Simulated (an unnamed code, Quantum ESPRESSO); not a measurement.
# Na(110), 5 layers: vacuum level and surface dipole, part 2 of 5

Aim: the work function of each face of Na(110), 5 layers, and how it moves with functional, pseudopotentials and boundary condition.

Quantum ESPRESSO 7.5; plane-wave DFT, PBE, GBRV ultrasoft pseudopotentials; geometry and cross-check by the unnamed code with PAW datasets.

So far. Step 2 (Relaxation with the unnamed code):  Held were the atoms numbered 3; the forces quoted are those on the free ones.

### Step 3. Ground state

The work function is the vacuum level less the Fermi level, so the run needs a vacuum wide enough for a flat potential.

Level of this step: plane-wave DFT, PBE, GBRV ultrasoft pseudopotentials (Quantum ESPRESSO 7.5).

File scf.in:

```
&control
  prefix = 'scf'
  outdir = './out'
  pseudo_dir = './pseudo'
  calculation = 'scf'
  tprnfor = .true.
/
&system
  ibrav = 0
  nat = 5
  ntyp = 1
  ecutwfc = 40
  ecutrho = 200
  occupations = 'smearing'
  smearing = 'mv'
  degauss = 0.02
/
&electrons
  conv_thr = 1e-07
  mixing_beta = 0.4
  electron_maxstep = 120
  mixing_mode = 'local-TF'
/
ATOMIC_SPECIES
  Na  22.9898  na_pbe_v1.5.uspp.F.UPF
CELL_PARAMETERS angstrom
  2.99106168440000 -2.11500000000000 0.00000000000000
  2.99106168440000 2.11500000000000 0.00000000000000
  0.00000000000000 0.00000000000000 27.96424673770000
ATOMIC_POSITIONS crystal
  Na  0.000000000000 0.000000000000 0.291095657218
  Na  0.500000000000 0.500000000000 0.395428795596
  Na  0.000000000000 0.000000000000 0.500000000000
  Na  0.500000000000 0.500000000000 0.604571219207
  Na  0.000000000000 0.000000000000 0.708904366260
K_POINTS automatic
  8 8 1 0 0 0
```

On the command line:

```
> OMP_NUM_THREADS=1 mpirun -n 4 pw.x -nk 4 -in scf.in > scf.out
```

The program printed:

```text
Program PWSCF v.7.5 starts
[citation notice left out]

     Parallel version (MPI & OpenMP), running on       4 processor cores
     Number of MPI processes:                 4
     Threads/MPI process:                     1

     MPI processes distributed on     1 nodes
[...]
Current dimensions of program PWSCF are:
     Max number of different atomic species (ntypx) = 10
     Max number of k-points (npk) =  40000
     Max angular momentum in pseudopotentials (lmaxx) =  4
     Message from routine setup:
     using ibrav=0 with symmetry is DISCOURAGED, use correct ibrav instead

     K-points division:     npool     =       4
     Subspace diagonalization in iterative solution of the eigenvalue problem:
     a serial algorithm will be used

     G-vector sticks info
     --------------------
     sticks:   dense  smooth     PW     G-vecs:    dense   smooth      PW
     Sum         713     571    173               114077    81483   13911

     Using Slab Decomposition

     bravais-lattice index     =            0
     lattice parameter (alat)  =       6.9226  a.u.
     unit-cell volume          =    2387.6214 (a.u.)^3
     number of atoms/cell      =            5
     number of atomic types    =            1
     number of electrons       =        45.00
     number of Kohn-Sham states=           28
     kinetic-energy cutoff     =      40.0000  Ry
     charge density cutoff     =     200.0000  Ry
     scf convergence threshold =      1.0E-07
     mixing beta               =       0.4000
     number of iterations used =            8  local-TF  mixing
     Exchange-correlation=  SLA  PW   PBX  PBC
                           (   1   4   3   4   0   0   0)

     celldm(1)=   6.922610  celldm(2)=   0.000000  celldm(3)=   0.000000
     celldm(4)=   0.000000  celldm(5)=   0.000000  celldm(6)=   0.000000

     crystal axes: (cart. coord. in units of alat)
               a(1) = (   0.816497  -0.577350   0.000000 )
               a(2) = (   0.816497   0.577350   0.000000 )
               a(3) = (   0.000000   0.000000   7.633648 )

     reciprocal axes: (cart. coord. in units 2 pi/alat)
               b(1) = (  0.612372 -0.866025  0.000000 )
               b(2) = (  0.612372  0.866025 -0.000000 )
               b(3) = ( -0.000000  0.000000  0.130999 )

     PseudoPot. # 1 for Na read from file:
     ./pseudo/na_pbe_v1.5.uspp.F.UPF
     Pseudo is Ultrasoft, Zval =  9.0
     Generated by new atomic code, or converted to UPF format
     Using radial grid of  819 points,  5 beta functions with:
                l(1) =   0
                l(2) =   0
                l(3) =   1
                l(4) =   1
                l(5) =   2
     Q(r) pseudized with  8 coefficients,  rinner =    1.250   1.250   1.250
                                                       1.250   1.250

     atomic species   valence    mass     pseudopotential
     Na                9.00    22.98980     Na( 1.00)

      8 Sym. Ops., with inversion, found

   Cartesian axes

     site n.     atom                  positions (alat units)
         1        Na     tau(   1) = (   0.0000000   0.0000000   2.2221218  )
         2        Na     tau(   2) = (   0.8164966   0.0000000   3.0185642  )
         3        Na     tau(   3) = (   0.0000000   0.0000000   3.8168240  )
         4        Na     tau(   4) = (   0.8164966   0.0000000   4.6150838  )
         5        Na     tau(   5) = (   0.0000000   0.0000000   5.4115264  )

     number of k points=    21  Marzari-Vanderbilt smearing, width (Ry)=  0.0200
                       cart. coord. in units 2pi/alat
        k(    1) = (   0.0000000   0.0000000   0.0000000), wk =   0.0312500
        k(    2) = (   0.0765466   0.1082532   0.0000000), wk =   0.1250000
        k(    3) = (   0.1530931   0.2165064   0.0000000), wk =   0.1250000
        k(    4) = (   0.2296397   0.3247595   0.0000000), wk =   0.1250000
        k(    5) = (  -0.3061862  -0.4330127   0.0000000), wk =   0.0625000
        k(    6) = (   0.1530931   0.0000000   0.0000000), wk =   0.0625000
        k(    7) = (   0.2296397   0.1082532   0.0000000), wk =   0.1250000
        k(    8) = (   0.3061862   0.2165064   0.0000000), wk =   0.1250000
        k(    9) = (  -0.2296397  -0.5412659   0.0000000), wk =   0.1250000
        k(   10) = (  -0.1530931  -0.4330127   0.0000000), wk =   0.1250000
[...]
k(   21) = (  -0.6123724   0.0000000   0.0000000), wk =   0.0312500

     Dense  grid:   114077 G-vectors     FFT dimensions: (  32,  32, 240)

     Smooth grid:    81483 G-vectors     FFT dimensions: (  27,  27, 216)

     Initial potential from superposition of free atoms

     starting charge      44.9685, renormalised to      45.0000

     negative rho (up, down):  5.849E-04 0.000E+00
     Starting wfcs are   25 randomized atomic wfcs +    3 random wfcs

     Self-consistent Calculation

     iteration #  1     ecut=    40.00 Ry     beta= 0.40
     Davidson diagonalization with overlap
     ethr =  1.00E-02,  avg # of iterations =  6.4

     Threshold (ethr) on eigenvalues was too large:
     Diagonalizing with lowered threshold

     Davidson diagonalization with overlap
     ethr =  3.02E-04,  avg # of iterations =  3.0

     negative rho (up, down):  7.411E-06 0.000E+00

     total energy              =    -476.71064852 Ry
     estimated scf accuracy    <       0.13644753 Ry

     iteration #  2     ecut=    40.00 Ry     beta= 0.40
[...]
total energy              =    -476.69702792 Ry
     estimated scf accuracy    <       0.08344504 Ry

     iteration #  3     ecut=    40.00 Ry     beta= 0.40
[...]
total energy              =    -476.70310837 Ry
     estimated scf accuracy    <       0.00337401 Ry

     iteration #  4     ecut=    40.00 Ry     beta= 0.40
[...]
total energy              =    -476.70330839 Ry
     estimated scf accuracy    <       0.00461597 Ry

     iteration #  5     ecut=    40.00 Ry     beta= 0.40
[...]
total energy              =    -476.70302363 Ry
     estimated scf accuracy    <       0.00315647 Ry

     iteration #  6     ecut=    40.00 Ry     beta= 0.40
[...]
total energy              =    -476.70275030 Ry
     estimated scf accuracy    <       0.00140590 Ry

     iteration #  7     ecut=    40.00 Ry     beta= 0.40
[...]
negative rho (up, down):  3.671E-04 0.000E+00

[...]
total energy              =    -476.70270503 Ry
     estimated scf accuracy    <       0.00050820 Ry

     iteration #  8     ecut=    40.00 Ry     beta= 0.40
[...]
negative rho (up, down):  8.091E-06 0.000E+00

[...]
total energy              =    -476.70280621 Ry
     estimated scf accuracy    <       0.00005371 Ry

     iteration #  9     ecut=    40.00 Ry     beta= 0.40
[...]
negative rho (up, down):  1.679E-05 0.000E+00

[...]
total energy              =    -476.70285954 Ry
     estimated scf accuracy    <       0.00003279 Ry

     iteration # 10     ecut=    40.00 Ry     beta= 0.40
[...]
negative rho (up, down):  1.019E-04 0.000E+00

[...]
total energy              =    -476.70286735 Ry
     estimated scf accuracy    <       0.00003766 Ry

     iteration # 11     ecut=    40.00 Ry     beta= 0.40
[...]
negative rho (up, down):  3.461E-05 0.000E+00

[...]
total energy              =    -476.70287079 Ry
     estimated scf accuracy    <       0.00000205 Ry

     iteration # 12     ecut=    40.00 Ry     beta= 0.40
[...]
negative rho (up, down):  2.976E-05 0.000E+00

[...]
total energy              =    -476.70287117 Ry
     estimated scf accuracy    <       0.00000019 Ry

     iteration # 13     ecut=    40.00 Ry     beta= 0.40
[...]
negative rho (up, down):  6.529E-07 0.000E+00

[...]
End of self-consistent calculation

          k = 0.0000 0.0000 0.0000 ( 10113 PWs)   bands (ev):

   -53.6648 -53.6648 -53.4666 -53.4666 -53.4205 -25.5977 -25.5977 -25.5693
   -25.5693 -25.5671 -25.5670 -25.3921 -25.3885 -25.3811 -25.3806 -25.3733
   -25.3733 -25.3404 -25.3338 -25.3267  -3.5940  -3.2152  -2.5462  -1.6504
    -0.5921   0.3333   1.5400   2.4072

          k = 0.0765 0.1083 0.0000 ( 10136 PWs)   bands (ev):

   -53.6647 -53.6647 -53.4665 -53.4665 -53.4203 -25.5973 -25.5973 -25.5719
   -25.5719 -25.5681 -25.5680 -25.3914 -25.3884 -25.3830 -25.3828 -25.3749
   -25.3749 -25.3401 -25.3356 -25.3284  -3.3911  -3.0135  -2.3464  -1.4528
    -0.3977   0.5188   1.7325   2.5988

          k = 0.1531 0.2165 0.0000 ( 10151 PWs)   bands (ev):

   -53.6644 -53.6644 -53.4662 -53.4662 -53.4200 -25.5963 -25.5963 -25.5802
   -25.5802 -25.5685 -25.5685 -25.3914 -25.3899 -25.3883 -25.3882 -25.3767
   -25.3767 -25.3422 -25.3398 -25.3300  -2.7871  -2.4129  -1.7512  -0.8649
     0.1797   1.0759   2.2659   3.1010

          k = 0.2296 0.3248 0.0000 ( 10171 PWs)   bands (ev):

   -53.6641 -53.6641 -53.4659 -53.4659 -53.4197 -25.5953 -25.5953 -25.5887
   -25.5887 -25.5688 -25.5688 -25.3989 -25.3977 -25.3885 -25.3868 -25.3776
   -25.3773 -25.3496 -25.3395 -25.3305  -1.7953  -1.4268  -0.7752   0.0896
     0.9825   1.4546   1.6829   2.0086

          k =-0.3062-0.4330 0.0000 ( 10202 PWs)   bands (ev):

   -53.6639 -53.6639 -53.4657 -53.4657 -53.4196 -25.5949 -25.5949 -25.5922
   -25.5922 -25.5689 -25.5688 -25.4024 -25.4011 -25.3886 -25.3859 -25.3779
   -25.3774 -25.3526 -25.3395 -25.3306  -0.4473  -0.4326  -0.1082  -0.0656
     0.3785   0.8100   1.4917   1.5090

          k = 0.1531 0.0000 0.0000 ( 10137 PWs)   bands (ev):

   -53.6646 -53.6646 -53.4664 -53.4664 -53.4202 -25.5970 -25.5970 -25.5713
   -25.5712 -25.5711 -25.5710 -25.3913 -25.3879 -25.3829 -25.3824 -25.3775
   -25.3775 -25.3399 -25.3356 -25.3309  -3.3237  -2.9464  -2.2799  -1.3871
    -0.3326   0.5808   1.7996   2.6650

[...]
the Fermi energy is    -0.4265 ev

!    total energy              =    -476.70287106 Ry
     estimated scf accuracy    <       0.00000003 Ry
     smearing contrib. (-TS)   =      -0.00008164 Ry
     internal energy E=F+TS    =    -476.70278942 Ry

     The total energy is F=E-TS. E is the sum of the following terms:
     one-electron contribution =   -1617.35067213 Ry
     hartree contribution      =     807.08238257 Ry
     xc contribution           =     -71.51732654 Ry
     ewald contribution        =     405.08282668 Ry

     convergence has been achieved in  13 iterations

     Forces acting on atoms (cartesian axes, Ry/au):

     atom    1 type  1   force =     0.00000000    0.00000000    0.00009403
     atom    2 type  1   force =     0.00000000    0.00000000   -0.00014414
     atom    3 type  1   force =     0.00000000    0.00000000    0.00000000
     atom    4 type  1   force =     0.00000000    0.00000000    0.00014414
     atom    5 type  1   force =     0.00000000    0.00000000   -0.00009403

     Total force =     0.000243     Total SCF correction =     0.000229
     SCF correction compared to forces is large: reduce conv_thr to get better values

[...]
=------------------------------------------------------------------------------=
   JOB DONE.
=------------------------------------------------------------------------------=
```

Read from the output:

| Quantity | Value |
| --- | --- |
| free energy | -6485.8730 eV |
| Fermi energy | -0.4265 eV |

The run needed 13 iterations to bring the estimated error under 1e-07 Ry.

### Step 4. Electrostatic potential

The vacuum level is read from the electrostatic potential (plot_num = 11), averaged over planes.

File pot.in:

```
&inputpp
  prefix = 'scf'
  outdir = './out'
  filplot = 'pot.dat'
  plot_num = 11
/
```

On the command line:

```
> OMP_NUM_THREADS=1 mpirun -n 4 pp.x -in pot.in > pot.out
```

The program printed:

```text
[banner, memory and clock lines left out]
Program POST-PROC v.7.5 starts

          URL

     ./out/scf.save/

     IMPORTANT: XC functional enforced from input :
     Exchange-correlation= PBE
                           (   1   4   3   4   0   0   0)
     Any further DFT definition will be discarded
     Please, verify this is what you really want

     negative rho (up, down):  6.529E-07 0.000E+00

     Calling punch_plot, plot_num =  11
     Writing data to file  pot.dat
     Message from routine chdens:
     namelist plot not found or invalid, exiting
```

This step gave:

* work function of the upper face: 2.803 eV
* slope of the potential above: 0.001937 eV/Å
* upper vacuum line continued to the top atoms, over the Fermi level: 2.792 eV
* work function of the lower face: 2.803 eV
* slope of the potential below: -0.001340 eV/Å
* lower vacuum line continued to the bottom atoms, over the Fermi level: 2.795 eV

The potential energy, planar mean oscillates, so the rows of the table below give means over windows of 2.91 Å about each position, cut where the curve ends. Its maxima inside the range that stand out by 2 % of the span (Å: eV): 8.2: 23.6, 9.6: 1.73, 11.1: 23.6, 12.5: 1.76, 14.0: 23.7, 15.5: 1.76, 16.9: 23.6, 18.4: 1.73, 19.8: 23.6. Its minima: 7.3: 0.184, 9.0: 0.625, 10.3: 0.469, 11.9: 0.597, 13.2: 0.570, 14.8: 0.570, 16.1: 0.597, 17.7: 0.469, 19.0: 0.625, 20.6: 0.184.

Electrostatic potential energy of an electron; zero at the Fermi level. Potential energy, planar mean against z; means over each step:

z (Å), potential energy, planar mean (eV) and a bar from the least value:
```
     1.46        2.8 ####
     4.37        2.8 ###
     7.28        7.5 ##############################
    10.19        7.3 #############################
    13.10        7.3 #############################
    16.01        7.3 #############################
    18.91        7.3 #############################
    21.83        2.2 
    24.73        2.8 ####
    27.65        2.8 ####
```

Electrostatic potential energy in the ca plane at fractional y = 0.000, with atoms of Na within 0.2 Å of it. With pseudopotentials it is smooth inside the atoms' cores, unlike the true potential.

Ten even steps from '0' (-3 eV) to '9' (197 eV), each cell a mean:
```
10000000000006993000000000000599300000000000
00000000000001320000000000000033000000000000
00000000000000000000000000000000000000000000
00000000000000000000000000000000000000000000
00000000000000000000000000000000000000000000
00000000000000000000000000000000000000000000
00000000000000000000000000000000000000000000
00000000000000100000000000000010000000000000
00000000000004871000000000000387200000000000
30000000000018994000000000000799500000000000
```
Columns run along c (16.0 Å, from fractional 0.32 to 0.89 of the cell; values clipped at the 3rd and 97th percentile), rows up along a (3.7 Å). Atoms in or near the plane, at fractional coordinates: Na at (0.50, 0.00), Na at (0.71, 0.00).

The vacuum is flat to 1.9 meV/Å, so its level is well defined. Inside the slab the curve depends on the local part of the pseudopotentials; only the vacuum level has a meaning of its own.

### Step 5. Planar and running averages

A running mean over one period damps the atomic wiggles and leaves the mean of this pseudopotential's potential.

File avg.in:

```
1
pot.dat
1.0
374
3
5.6522874054
```

On the command line:

```
> OMP_NUM_THREADS=1 average.x < avg.in > avg.out
```

The program printed:

```text
[banner, memory and clock lines left out]
Program AVERAGE v.7.5 starts

          URL

     Reading header from file  pot.dat
     Reading data from file  pot.dat
     Output written to file avg.dat

[...]
```

This step gave:

| Quantity | Value |
| --- | --- |
| average.x's running mean inside the slab, on the run's own zero | 6.882 eV |
| mean potential by an exact Fourier window inside the slab, on the run's own zero | 6.888 eV |

The potential energy (planar mean) oscillates, so the rows of the table below give means over windows of 2.92 Å about each position, cut where the curve ends. Its maxima inside the range that stand out by 2 % of the span (Å: eV): 8.2: 23.6, 9.6: 1.73, 11.1: 23.6, 12.5: 1.76, 14.0: 23.7, 15.5: 1.76, 16.9: 23.6, 18.4: 1.73, 19.8: 23.6. Its minima: 7.3: 0.209, 8.9: 0.570, 10.2: 0.491, 11.8: 0.561, 13.2: 0.589, 14.8: 0.589, 16.2: 0.562, 17.7: 0.491, 19.1: 0.570, 20.6: 0.209.

Electrostatic potential energy of an electron; zero at the Fermi level; window 2.9911 Å. Potential energy against z; means over each step:

```
z (Å)  planar mean (eV)  running mean (eV)
 1.46              2.80               2.80
 4.38              2.76               2.69
 7.30              7.47               5.80
10.22              7.29               7.29
13.14              7.33               7.32
16.06              7.31               7.31
18.98              7.25               7.27
21.90              2.12               3.88
24.82              2.80               2.79
27.74              2.80               2.80
```

Where the running mean is not flat inside, average.x's window, rounded to the grid, doesn't match the spacings there.

### Step 6. Valence density

plot_num = 0 writes the valence density.

File rho.in:

```
&inputpp
  prefix = 'scf'
  outdir = './out'
  filplot = 'rho.dat'
  plot_num = 0
/
```

On the command line:

```
> OMP_NUM_THREADS=1 mpirun -n 4 pp.x -in rho.in > rho.out
```

The program printed:

```text
[banner, memory and clock lines left out]
Program POST-PROC v.7.5 starts

          URL

     ./out/scf.save/

     IMPORTANT: XC functional enforced from input :
     Exchange-correlation= PBE
                           (   1   4   3   4   0   0   0)
     Any further DFT definition will be discarded
     Please, verify this is what you really want

     negative rho (up, down):  6.529E-07 0.000E+00

     Calling punch_plot, plot_num =   0
     Writing data to file  rho.dat
     Message from routine chdens:
     namelist plot not found or invalid, exiting
```

This step gave:

```
electrons by integration : 45.00 e
```

The valence density, planar mean oscillates, so the rows of the table below give means over windows of 2.91 Å about each position, cut where the curve ends. Its maxima inside the range that stand out by 2 % of the span (Å: e/Å³): 8.2: 1.03, 11.1: 1.03, 14.0: 1.03, 16.9: 1.03, 19.8: 1.03. Its minima: 9.7: 0.0305, 12.6: 0.0307, 15.4: 0.0307, 18.3: 0.0305.

Mean over planes. Table of valence density, planar mean by z; means over each step:

z (Å), valence density, planar mean (e/Å³) and a bar:
```
     1.46       0.00 
     4.37       0.00 
     7.28       0.23 ############################
    10.19       0.24 ##############################
    13.10       0.24 ##############################
    16.01       0.24 ##############################
    18.91       0.24 ##############################
    21.83       0.01 ##
    24.73       0.00
```

Valence density in the ca plane at fractional y = 0.000, with atoms of Na within 0.2 Å of it. It is the smooth field of the valence electrons, not physical close to the nuclei.

Ten steps, logarithmic in the rise over the least value, from '0' (0 e/Å³) to '9' (26 e/Å³), each cell a mean:
```
20000000000015873000000000001588300000000000
10000000000002431000000000000243100000000000
00000000000000000000000000000000000000000000
00000000000000000000000000000000000000000000
00000000000000000000000000000000000000000000
00000000000000000000000000000000000000000000
00000000000000000000000000000000000000000000
00000000000001210000000000000122000000000000
20000000000014762000000000000466200000000000
30000000000026984000000000001699410000000000
```
Columns run along c (16.0 Å, from fractional 0.32 to 0.89 of the cell), rows up along a (3.7 Å). Atoms in or near the plane, at fractional coordinates: Na at (0.50, 0.00), Na at (0.71, 0.00).

The density integrates to 45.000 electrons, as the 45 of the input ask.

(Continued in part 3 of 5.)

[Logs are printed without paths, hosts, clocks, repeated set-up lines and the standing remarks that a program may print on its own settings, such as how far it seeks lower states.]

[Hosts, paths, dates, database ids (printed as entryN), source tags and the programs' standing remarks are cut or masked in the printed files.]

[Maps of the electrostatic potential energy from the unnamed code leave out the sawtooth potential of an applied field or a dipole correction, so their vacuum need not be flat; planar profiles and work functions include it.]
